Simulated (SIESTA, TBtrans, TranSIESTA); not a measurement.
# Green-function transport: 5 atomic layers of ZnSe(001), Se-terminated, between Ag(100) leads, part 3 of 6

Which level of theory is enough for the transmission of 5 atomic layers of ZnSe(001), Se-terminated, between Ag(100) leads? The current runs along the third cell vector; the first and last atoms are layers of the leads.

SIESTA 5.4.2, TranSIESTA 5.4.2 and TBtrans 5.4.2; PBE, numerical atomic orbitals (DZP), PseudoDojo norm-conserving files converted to PSML; other levels are named step by step (the session's first sound run).

So far. Step 2 (Bulk run of the lead): SIESTA lists orbital radii in bohr. The longest on the lead's atoms, 6.90 bohr, is 3.65 Å, so two such orbitals overlap up to 7.30 Å; the nearest atoms of layers two apart are 10.58 Å apart. The projectors of the pseudopotentials let the Hamiltonian reach a little farther than the overlap. Step 3 (Self-consistent junction, 0 V, case PBE, DZP): The open region is not held to a fixed charge; it ends 0.0028 electron over neutrality, which is small.

## 4. Transmission at zero bias, case PBE, DZP

This step: PBE, numerical atomic orbitals (DZP), PseudoDojo norm-conserving files converted to PSML; open system by non-equilibrium Green functions (TBtrans 5.4.2).

T(E) comes from the Green function of the saved Hamiltonian with both leads attached, energy by energy.

TBT.fdf

```
TS.Voltage 0 eV
%block TBT.k
  12 0 0 0.0
  0 12 0 0.0
  0 0 1 0.0
%endblock TBT.k
%block TBT.Contour.line
  from -1.02 eV to 1.02 eV
  delta 0.04 eV
  method mid-rule
%endblock TBT.Contour.line
TBT.T.Bulk true
TBT.DOS.Gf true
TBT.T.Eig 0
TBT.Elecs.Eta 0.0001 eV
%include DEV.fdf
```

Started as:

```sh
$ OMP_NUM_THREADS=1 mpirun -n 4 tbtrans TBT.fdf > dzp.tbt0.out
```

What it wrote:

```text
[set-up: chosen lines alone; mixer, timer, moment and ruler lines and repeats of a warning are left out throughout]
                           *  WELCOME TO TBtrans  *
reinit: Reading from file TBT.fdf
reinit: System Label: DEV
tbt: Number of transport k-points = 74
tbt: Electronic temperature (reference)             =  300.0000 K
tbt: No applied bias
tbt:           >> Electrodes <<
tbt: >> Left
tbt:   Chemical shift                               =    0.000000 eV
tbt:   Electronic temperature                       =  300.000000 K
tbt:   Electrode self-energy imaginary Eta          =  0.1000E-03 eV
tbt: >> Right
tbt:   Chemical shift                               =    0.000000 eV
tbt:   Electronic temperature                       =  300.000000 K
tbt:   Electrode self-energy imaginary Eta          =  0.1000E-03 eV
ts:              >> TBtrans contour <<
 Left principal cell is perfect!
 Right principal cell is perfect!
Region (15): [A]-device
  [ 9 -- 23 ]
  [ 1 -- 8 ]
  [ 9 -- 14 ]
  [ 24 -- 31 ]
  [ 17 -- 23 ]
Region (3): [TRI] device region
tbt: [memory] sum of electrode and sparse: 11.087 MB
tbt: Estimated file size of DEV.TBT.nc: 8.489 MB
[...]
Currents (ensure entire Fermi function window):
Left -> Right, V [V] / I [A]:  0.00000     V /  0.00000     A
Left -> Right, V [V] / P [W]:  0.00000     V /  0.00000     W
```

Wall time 7.6 min (4 MPI ranks of Arm Neoverse V1, shared host); peak memory 0.22 GiB.

This step gave:

```yaml
transmission_at_the_fermi_level: 0.06642
open_channels_of_the_lead: 1.840
conductance: 0.06650 G₀
conductance_per_area: 2.99e13 S/m²
```

One spin. Table of transmission by energy, zero at the Fermi level:

| energy (eV) | transmission |
| --- | --- |
| -1.000 | 0.136 |
| -0.960 | 0.161 |
| -0.920 | 0.128 |
| -0.880 | 0.102 |
| -0.800 | 0.103 |
| -0.760 | 0.124 |
| -0.720 | 0.0945 |
| -0.640 | 0.0820 |
| -0.600 | 0.0788 |
| -0.520 | 0.0743 |
| -0.440 | 0.0712 |
| -0.360 | 0.0691 |
| -0.320 | 0.0683 |
| -0.240 | 0.0671 |
| -0.160 | 0.0665 |
| -0.120 | 0.0663 |
| -0.040 | 0.0663 |
| 0.000 | 0.0664 |
| 0.040 | 0.0667 |
| 0.120 | 0.0675 |
| 0.160 | 0.0681 |
| 0.240 | 0.0717 |
| 0.320 | 0.0751 |
| 0.360 | 0.0781 |
| 0.440 | 0.0828 |
| 0.520 | 0.0880 |
| 0.600 | 0.0938 |
| 0.640 | 0.0970 |
| 0.720 | 0.104 |
| 0.800 | 0.113 |
| 0.880 | 0.123 |
| 0.920 | 0.129 |
| 1.000 | 0.142 |

At the mean Fermi level; k in fractions of b1, b2. Transmission by k, the first 40 of 74 rows:

| k1 | k2 | weight | t |
| --- | --- | --- | --- |
| -0.4167 | 0 | 0.01389 | 0.2093 |
| -0.3333 | 0 | 0.01389 | 0.2125 |
| -0.25 | 0 | 0.01389 | 0.1954 |
| -0.1667 | 0 | 0.01389 | 0.04023 |
| -0.08333 | 0 | 0.01389 | 0.2813 |
| 0 | 0 | 0.006944 | 0.5123 |
| 0.5 | 0 | 0.006944 | 0.2117 |
| -0.4167 | 0.08333 | 0.01389 | 0.1268 |
| -0.3333 | 0.08333 | 0.01389 | 0.1226 |
| -0.25 | 0.08333 | 0.01389 | 0.0995 |
| -0.1667 | 0.08333 | 0.01389 | 0.01152 |
| -0.08333 | 0.08333 | 0.01389 | 0.1351 |
| 0 | 0.08333 | 0.01389 | 0.2813 |
| 0.08333 | 0.08333 | 0.01389 | 0.1351 |
| 0.1667 | 0.08333 | 0.01389 | 0.01152 |
| 0.25 | 0.08333 | 0.01389 | 0.0995 |
| 0.3333 | 0.08333 | 0.01389 | 0.1226 |
| 0.4167 | 0.08333 | 0.01389 | 0.1268 |
| 0.5 | 0.08333 | 0.01389 | 0.1319 |
| -0.4167 | 0.1667 | 0.01389 | 0.03006 |
| -0.3333 | 0.1667 | 0.01389 | 0.02694 |
| -0.25 | 0.1667 | 0.01389 | 0.01567 |
| -0.1667 | 0.1667 | 0.01389 | 2.52e-5 |
| -0.08333 | 0.1667 | 0.01389 | 0.01154 |
| 0 | 0.1667 | 0.01389 | 0.04031 |
| 0.08333 | 0.1667 | 0.01389 | 0.01154 |
| 0.1667 | 0.1667 | 0.01389 | 2.52e-5 |
| 0.25 | 0.1667 | 0.01389 | 0.01567 |
| 0.3333 | 0.1667 | 0.01389 | 0.02694 |
| 0.4167 | 0.1667 | 0.01389 | 0.03006 |
| 0.5 | 0.1667 | 0.01389 | 0.03476 |
| -0.4167 | 0.25 | 0.01389 | 6.84e-4 |
| -0.3333 | 0.25 | 0.01389 | 8.69e-4 |
| -0.25 | 0.25 | 0.01389 | 2.20e-4 |
| -0.1667 | 0.25 | 0.01389 | 0.01565 |
| -0.08333 | 0.25 | 0.01389 | 0.09922 |
| 0 | 0.25 | 0.01389 | 0.1949 |
| 0.08333 | 0.25 | 0.01389 | 0.09922 |
| 0.1667 | 0.25 | 0.01389 | 0.01565 |
| 0.25 | 0.25 | 0.01389 | 2.20e-4 |

Mulliken DOS an atom, one spin over height of the atomic layer and energy from the Fermi level.

Ten even steps from '0' (0.024 states/eV) to '9' (0.420 states/eV), each cell a mean:
```
1210001122
1110001122
2110001122
2110001122
2110001122
2110001122
2110001122
2110001123
2110001122
2110001122
2110001122
2110001122
2110001122
2110001122
2110001122
2210001233
2110001122
2120002122
1120002121
2390109321
2270207221
2260206221
```
Columns: height of the atomic layer (Å) from 9.34 to 24.7 (not evenly spaced); rows upwards: energy from the Fermi level (eV) from -1 to 1.

One spin. The open channels of the lead by energy, zero at the Fermi level:

| energy (eV) | open channels of the lead |
| --- | --- |
| -1.000 | 1.53 |
| -0.960 | 1.56 |
| -0.880 | 1.56 |
| -0.840 | 1.62 |
| -0.800 | 1.67 |
| -0.720 | 1.67 |
| -0.680 | 1.67 |
| -0.640 | 1.67 |
| -0.560 | 1.70 |
| -0.520 | 1.70 |
| -0.440 | 1.76 |
| -0.400 | 1.76 |
| -0.360 | 1.81 |
| -0.280 | 1.78 |
| -0.240 | 1.78 |
| -0.200 | 1.84 |
| -0.120 | 1.84 |
| -0.080 | 1.84 |
| -0.040 | 1.84 |
| 0.000 | 1.84 |
| 0.040 | 1.84 |
| 0.080 | 1.84 |
| 0.120 | 1.78 |
| 0.200 | 1.81 |
| 0.240 | 1.87 |
| 0.280 | 1.92 |
| 0.360 | 1.98 |
| 0.400 | 1.98 |
| 0.440 | 1.87 |
| 0.520 | 1.92 |
| 0.560 | 1.92 |
| 0.640 | 1.92 |
| 0.680 | 1.92 |
| 0.720 | 1.92 |
| 0.800 | 1.98 |
| 0.840 | 1.98 |
| 0.880 | 1.98 |
| 0.960 | 1.92 |
| 1.000 | 1.92 |

One spin; device region. Density of states, device against energy, zero at the Fermi level; read off at these points:

| energy (eV) | density of states, device (states/eV) |
| --- | --- |
| -1.000 | 2.01 |
| -0.960 | 2.07 |
| -0.920 | 1.76 |
| -0.880 | 1.57 |
| -0.840 | 2.82 |
| -0.800 | 2.24 |
| -0.720 | 1.40 |
| -0.640 | 1.31 |
| -0.600 | 1.28 |
| -0.520 | 1.45 |
| -0.440 | 1.56 |
| -0.360 | 1.49 |
| -0.320 | 1.45 |
| -0.240 | 1.36 |
| -0.160 | 1.40 |
| -0.120 | 1.40 |
| -0.040 | 1.38 |
| 0.000 | 1.36 |
| 0.040 | 1.34 |
| 0.120 | 1.28 |
| 0.160 | 1.28 |
| 0.240 | 1.33 |
| 0.320 | 1.49 |
| 0.360 | 1.46 |
| 0.440 | 1.28 |
| 0.520 | 1.38 |
| 0.600 | 1.40 |
| 0.640 | 1.39 |
| 0.720 | 1.37 |
| 0.800 | 1.35 |
| 0.880 | 1.32 |
| 0.920 | 1.33 |
| 1.000 | 1.36 |

The conductance is 0.0665 G0. By hand: With G0 = 2e²/h = 77.48 µS, G = 0.0665 × 77.48 µS = 5.15 µS, a resistance of 194 kΩ a cell. Per area that is a resistance of 0.0334 Ω µm².

## 5. The junction at zero bias, case energy shift 0.02 Ry

This step: PBE, numerical atomic orbitals (DZP), PseudoDojo norm-conserving files converted to PSML; open system by non-equilibrium Green functions (TranSIESTA 5.4.2).

Changed here: energy shift 0.02 Ry. The energy shift sets how far the orbitals reach: a smaller one gives longer tails, which matter for tunnelling. The electrode was run again at this level first.

DEV.fdf

```
SystemLabel DEV
NumberOfAtoms 31
NumberOfSpecies 3
%block ChemicalSpeciesLabel
  1 47 Ag
  2 34 Se
  3 30 Zn
%endblock ChemicalSpeciesLabel
LatticeConstant 1.0 Ang
%block LatticeVectors
  4.150000 0.000000 0.000000
  0.000000 4.150000 0.000000
  0.000000 0.000000 34.072025
%endblock LatticeVectors
AtomicCoordinatesFormat Ang
%block AtomicCoordinatesAndAtomicSpecies
  0.000000 0.000000 1.037500 1
  2.075000 2.075000 1.037500 1
  2.075000 0.000000 3.112500 1
  0.000000 2.075000 3.112500 1
  0.000000 0.000000 5.187500 1
  2.075000 2.075000 5.187500 1
  2.075000 0.000000 7.262500 1
  0.000000 2.075000 7.262500 1
  0.000000 0.000000 9.337500 1
  2.075000 2.075000 9.337500 1
  2.075000 0.000000 11.412500 1
  0.000000 2.075000 11.412500 1
  0.000000 0.000000 13.186556 2
  2.075000 0.000000 14.592534 3
  2.075000 2.075000 15.998512 2
  0.000000 2.075000 17.404490 3
  0.000000 0.000000 18.810468 2
  2.075000 0.000000 20.584525 1
  0.000000 2.075000 20.584525 1
  0.000000 0.000000 22.659525 1
  2.075000 2.075000 22.659525 1
  2.075000 0.000000 24.734525 1
  0.000000 2.075000 24.734525 1
  0.000000 0.000000 26.809525 1
  2.075000 2.075000 26.809525 1
  2.075000 0.000000 28.884525 1
  0.000000 2.075000 28.884525 1
  0.000000 0.000000 30.959525 1
  2.075000 2.075000 30.959525 1
  2.075000 0.000000 33.034525 1
  0.000000 2.075000 33.034525 1
%endblock AtomicCoordinatesAndAtomicSpecies
XC.Functional GGA
XC.Authors PBE
PAO.BasisSize DZP
PAO.EnergyShift 0.02 Ry
PAO.SplitNorm 0.15
Mesh.Cutoff 300 Ry
ElectronicTemperature 300 K
Spin non-polarized
MaxSCFIterations 200
SCF.MustConverge true
SCF.DM.Tolerance 0.002
SCF.H.Tolerance 0.03 eV
TS.SCF.DM.Tolerance 0.0001
TS.SCF.H.Tolerance 2.205e-04 Ry
SCF.Mixer.Method Pulay
SCF.Mixer.Weight 0.05
SCF.Mixer.History 10
WriteMullikenPop 1
%block kgrid.MonkhorstPack
  6 0 0 0.0
  0 6 0 0.0
  0 0 2 0.0
%endblock kgrid.MonkhorstPack
%block TS.Elecs
  Left
  Right
%endblock TS.Elecs
%block TS.Elec.Left
  HS ELEC.TSHS
  DM-init bulk
  chemical-potential Left
  semi-inf-direction -A3
  electrode-position 1
  bulk true
  Eta 0.0001 eV
  Out-of-core true
  tbt.Out-of-core false
%endblock TS.Elec.Left
%block TS.Elec.Right
  HS ELEC.TSHS
  DM-init bulk
  chemical-potential Right
  semi-inf-direction +A3
  electrode-position end -1
  bulk true
  Eta 0.0001 eV
  Out-of-core true
  tbt.Out-of-core false
%endblock TS.Elec.Right
%block TS.ChemPots
  Left
  Right
%endblock TS.ChemPots
%block TS.ChemPot.Left
  mu V/2
  contour.eq
    begin
      C-Left
      T-Left
    end
%endblock TS.ChemPot.Left
%block TS.Contour.C-Left
  part circle
  from -150.0 eV + V/2 to -10 kT + V/2
  points 40
  method g-legendre
%endblock TS.Contour.C-Left
%block TS.Contour.T-Left
  part tail
  from prev to inf
  points 10
  method g-fermi
%endblock TS.Contour.T-Left
%block TS.ChemPot.Right
  mu -V/2
  contour.eq
    begin
      C-Right
      T-Right
    end
%endblock TS.ChemPot.Right
%block TS.Contour.C-Right
  part circle
  from -150.0 eV - V/2 to -10 kT - V/2
  points 40
  method g-legendre
%endblock TS.Contour.C-Right
%block TS.Contour.T-Right
  part tail
  from prev to inf
  points 10
  method g-fermi
%endblock TS.Contour.T-Right
TS.Elecs.Neglect.Principal true
TS.Contours.Eq.Pole 2.5 eV
%block TS.Contours.nEq
  neq
%endblock TS.Contours.nEq
%block TS.Contour.nEq.neq
  part line
  from -|V|/2 - 5 kT to |V|/2 + 5 kT
  delta 0.02 eV
  method mid-rule
%endblock TS.Contour.nEq.neq
Diag.ParallelOverK true
SaveElectrostaticPotential true
DM.UseSaveDM true
SolutionMethod transiesta
TS.Voltage 0 eV
TS.SCF.dQ.Converge false
TS.Contours.nEq.Eta 0.005 eV
```

Started as:

```sh
$ OMP_NUM_THREADS=1 mpirun -n 4 siesta DEV.fdf > short.scf0.out
```

What it wrote:

```text
[...]
initatomlists: Number of atoms, orbitals, and projectors:     31   586   558
siesta: k-grid: Number of k-points = 46
ts: Voltage                                         =    0.0000 Volts
Attempting to read DM, EDM from TSDE file... Failed...
Attempting to read DM from file... Failed...
InitMesh: MESH = 48 x 48 x 360 = 829440
[...]
iscf     Eharris(eV)        E_KS(eV)     FreeEng(eV)     dDmax    Ef(eV) dHmax(eV)
[...]
ts-scf:   11  -153099.271666  -153099.151873  -153099.151873  0.001148 -2.022858  0.057566
[...]
ts-scf:   13  -153099.091440  -153099.119946  -153099.119946  0.000205 -2.022858  0.000868
ts-q:   277.303   151.291     0.696   151.291     0.712  0.170E-02
ts-scf:   14  -153099.119129  -153099.119553  -153099.119553  0.000006 -2.022858  0.000921
[...]
SCF Convergence by DM+H criterion
max |DM_out - DM_in|         :     0.0000056592
max |H_out - H_in|      (eV) :     0.0009207822
     Q(TS) - Q(dev)          :     0.0016999497
SCF cycle converged after 14 iterations
Total charge                  [Q]  :    582.00170
Excess charge                [dQ]  :  1.69995E-03
siesta:         Total = -130876.191336
siesta:         Fermi =      -2.022858
Job completed
```

Run time: 7.6 min. Hardware: 4 MPI ranks; peak memory 1.2 GiB.

The open region is not held to a fixed charge; it ends 0.0017 electron over neutrality, which is small.

## 6. T(E) at 0 V, case energy shift 0.02 Ry

This step: PBE, numerical atomic orbitals (DZP), PseudoDojo norm-conserving files converted to PSML; open system by non-equilibrium Green functions (TBtrans 5.4.2).

TBT.fdf is that of step 4.

Started as:

```sh
$ OMP_NUM_THREADS=1 mpirun -n 4 tbtrans TBT.fdf > short.tbt0.out
```

What it wrote:

```text
[set-up: chosen lines alone; mixer, timer, moment and ruler lines and repeats of a warning are left out throughout]
                           *  WELCOME TO TBtrans  *
reinit: Reading from file TBT.fdf
reinit: System Label: DEV
tbt: Number of transport k-points = 74
tbt: Electronic temperature (reference)             =  300.0000 K
tbt: No applied bias
tbt:           >> Electrodes <<
tbt: >> Left
tbt:   Chemical shift                               =    0.000000 eV
tbt:   Electronic temperature                       =  300.000000 K
[...]
tbt:   Electronic temperature                       =  300.000000 K
tbt:   Electrode self-energy imaginary Eta          =  0.1000E-03 eV
ts:              >> TBtrans contour <<
 Left principal cell is perfect!
 Right principal cell is perfect!
Region (15): [A]-device
  [ 9 -- 23 ]
  [ 1 -- 8 ]
  [ 9 -- 14 ]
  [ 24 -- 31 ]
  [ 18 -- 23 ]
Region (3): [TRI] device region
tbt: [memory] sum of electrode and sparse: 8.976 MB
tbt: Estimated file size of DEV.TBT.nc: 8.489 MB
[...]
Currents (ensure entire Fermi function window):
Left -> Right, V [V] / I [A]:  0.00000     V /  0.00000     A
Left -> Right, V [V] / P [W]:  0.00000     V /  0.00000     W
```

It took 6.3 min on 4 MPI ranks; peak memory 0.21 GiB.

One spin. Table of transmission by energy, zero at the Fermi level:

energy (eV), transmission and a bar from the least value:
```
   -1.000      0.166 ##############################
   -0.960      0.139 ######################
   -0.880      0.094 ##########
   -0.840      0.101 ############
   -0.800      0.138 ######################
   -0.720      0.084 #######
   -0.680      0.078 #####
   -0.640      0.074 ####
   -0.560      0.069 ###
   -0.520      0.067 ##
   -0.440      0.064 #
   -0.400      0.063 #
   -0.360      0.062 #
   -0.280      0.061 
   -0.240      0.060 
   -0.200      0.060 
   -0.120      0.059 
   -0.080      0.059 
   -0.040      0.059 
    0.000      0.059 
    0.040      0.060 
    0.080      0.060 
    0.120      0.060 
    0.200      0.063 #
    0.240      0.065 #
    0.280      0.066 ##
    0.360      0.071 ###
    0.400      0.073 ####
    0.440      0.075 ####
    0.520      0.080 ######
    0.560      0.082 ######
    0.640      0.088 ########
    0.680      0.091 #########
    0.720      0.094 ##########
    0.800      0.102 ############
    0.840      0.107 #############
    0.880      0.111 ###############
    0.960      0.123 ##################
    1.000      0.129 ####################
```

The conductance is 0.0596 G0, 10 % under that of the case PBE, DZP. Per area that is a resistance of 0.0373 Ω µm².

## 7. Self-consistent junction, 0 V, case two zetas on s and p semicore shells

This step: PBE, numerical atomic orbitals (DZP), PseudoDojo norm-conserving files converted to PSML; open system by non-equilibrium Green functions (TranSIESTA 5.4.2).

Changed here: two zetas on s and p semicore shells. A second zeta on the semicore shells lowers the energy and can shift d bands. The electrode was run again at this level first.

Edit DEV.fdf of step 5 so:

```diff
@@ -51,3 +51,3 @@
 PAO.BasisSize DZP
-PAO.EnergyShift 0.02 Ry
+PAO.EnergyShift 0.01 Ry
 PAO.SplitNorm 0.15
@@ -66,2 +66,22 @@
 WriteMullikenPop 1
+%block PAO.Basis
+Ag 4
+  n=4 0 2
+    0.0 0.0
+  n=5 0 2 P 1
+    0.0 0.0
+  n=4 1 2
+    0.0 0.0
+  n=4 2 2
+    0.0 0.0
+Zn 4
+  n=3 0 2
+    0.0 0.0
+  n=4 0 2 P 1
+    0.0 0.0
+  n=3 1 2
+    0.0 0.0
+  n=3 2 2
+    0.0 0.0
+%endblock PAO.Basis
 %block kgrid.MonkhorstPack
```

Started as:

```sh
$ OMP_NUM_THREADS=1 mpirun -n 4 siesta DEV.fdf > semicore.scf0.out
```

What it wrote:

```text
[...]
initatomlists: Number of atoms, orbitals, and projectors:     31   698   558
siesta: k-grid: Number of k-points = 46
ts: Voltage                                         =    0.0000 Volts
Attempting to read DM, EDM from TSDE file... Failed...
Attempting to read DM from file... Failed...
InitMesh: MESH = 48 x 48 x 360 = 829440
[...]
iscf     Eharris(eV)        E_KS(eV)     FreeEng(eV)     dDmax    Ef(eV) dHmax(eV)
[...]
ts-scf:   14  -153188.875546  -153188.837876  -153188.837876  0.000344 -2.725468  0.033369
[...]
ts-scf:   16  -153188.797631  -153188.800077  -153188.800077  0.000018 -2.725468  0.003387
ts-q:   277.711   151.707     0.284   151.707     0.301  0.257E-02
ts-scf:   17  -153188.798350  -153188.799212  -153188.799212  0.000081 -2.725468  0.000961
[...]
SCF Convergence by DM+H criterion
max |DM_out - DM_in|         :     0.0000807406
max |H_out - H_in|      (eV) :     0.0009605169
     Q(TS) - Q(dev)          :     0.0025730536
SCF cycle converged after 17 iterations
Total charge                  [Q]  :    582.00257
Excess charge                [dQ]  :  2.57305E-03
siesta:         Total = -130917.953542
siesta:         Fermi =      -2.725468
Job completed
```

Run time: 13 min. Hardware: 4 MPI ranks; peak memory 1.4 GiB.

The open region is not held to a fixed charge; it ends 0.0026 electron over neutrality, which is small.

## 8. T(E) at 0 V, case two zetas on s and p semicore shells

This step: PBE, numerical atomic orbitals (DZP), PseudoDojo norm-conserving files converted to PSML; open system by non-equilibrium Green functions (TBtrans 5.4.2).

TBT.fdf is that of step 6.

Started as:

```sh
$ OMP_NUM_THREADS=1 mpirun -n 4 tbtrans TBT.fdf > semicore.tbt0.out
```

What it wrote:

```text
[set-up: chosen lines alone; mixer, timer, moment and ruler lines and repeats of a warning are left out throughout]
                           *  WELCOME TO TBtrans  *
reinit: Reading from file TBT.fdf
reinit: System Label: DEV
tbt: Number of transport k-points = 74
tbt: Electronic temperature (reference)             =  300.0000 K
tbt: No applied bias
tbt:           >> Electrodes <<
tbt: >> Left
tbt:   Chemical shift                               =    0.000000 eV
tbt:   Electronic temperature                       =  300.000000 K
[...]
tbt:   Electronic temperature                       =  300.000000 K
tbt:   Electrode self-energy imaginary Eta          =  0.1000E-03 eV
ts:              >> TBtrans contour <<
 Left principal cell is perfect!
 Right principal cell is perfect!
Region (15): [A]-device
  [ 9 -- 23 ]
  [ 1 -- 8 ]
  [ 9 -- 14 ]
  [ 24 -- 31 ]
  [ 17 -- 23 ]
Region (3): [TRI] device region
tbt: [memory] sum of electrode and sparse: 12.583 MB
tbt: Estimated file size of DEV.TBT.nc: 10.102 MB
[...]
Currents (ensure entire Fermi function window):
Left -> Right, V [V] / I [A]:  0.00000     V /  0.00000     A
Left -> Right, V [V] / P [W]:  0.00000     V /  0.00000     W
```

Elapsed: 12 min, on 4 MPI ranks; peak memory 0.24 GiB.

One spin. Transmission against energy, zero at the Fermi level:

| energy (eV) | transmission |
| --- | --- |
| -1.000 | 0.133 |
| -0.960 | 0.160 |
| -0.920 | 0.152 |
| -0.800 | 0.116 |
| -0.760 | 0.152 |
| -0.720 | 0.108 |
| -0.600 | 0.0850 |
| -0.520 | 0.0797 |
| -0.440 | 0.0762 |
| -0.320 | 0.0729 |
| -0.240 | 0.0715 |
| -0.160 | 0.0708 |
| -0.040 | 0.0705 |
| 0.000 | 0.0707 |
| 0.040 | 0.0709 |
| 0.160 | 0.0734 |
| 0.240 | 0.0767 |
| 0.320 | 0.0803 |
| 0.440 | 0.0888 |
| 0.520 | 0.0944 |
| 0.600 | 0.101 |
| 0.720 | 0.112 |
| 0.800 | 0.121 |
| 0.920 | 0.139 |
| 1.000 | 0.153 |

The conductance is 0.0708 G0, 6.4 % over that of the case PBE, DZP. Per area that is a resistance of 0.0314 Ω µm².

[end of part 3 of 6]

[Logs are printed without paths, hosts, clocks, repeated set-up lines and the standing remarks that a program may print on its own settings, such as how far it seeks lower states.]

[Hosts, paths, dates, database ids (printed as entryN), source tags and the programs' standing remarks are cut or masked in the printed files.]

[The hand estimate by Mott's formula is printed only where it lies within 25 % of the full integral.]
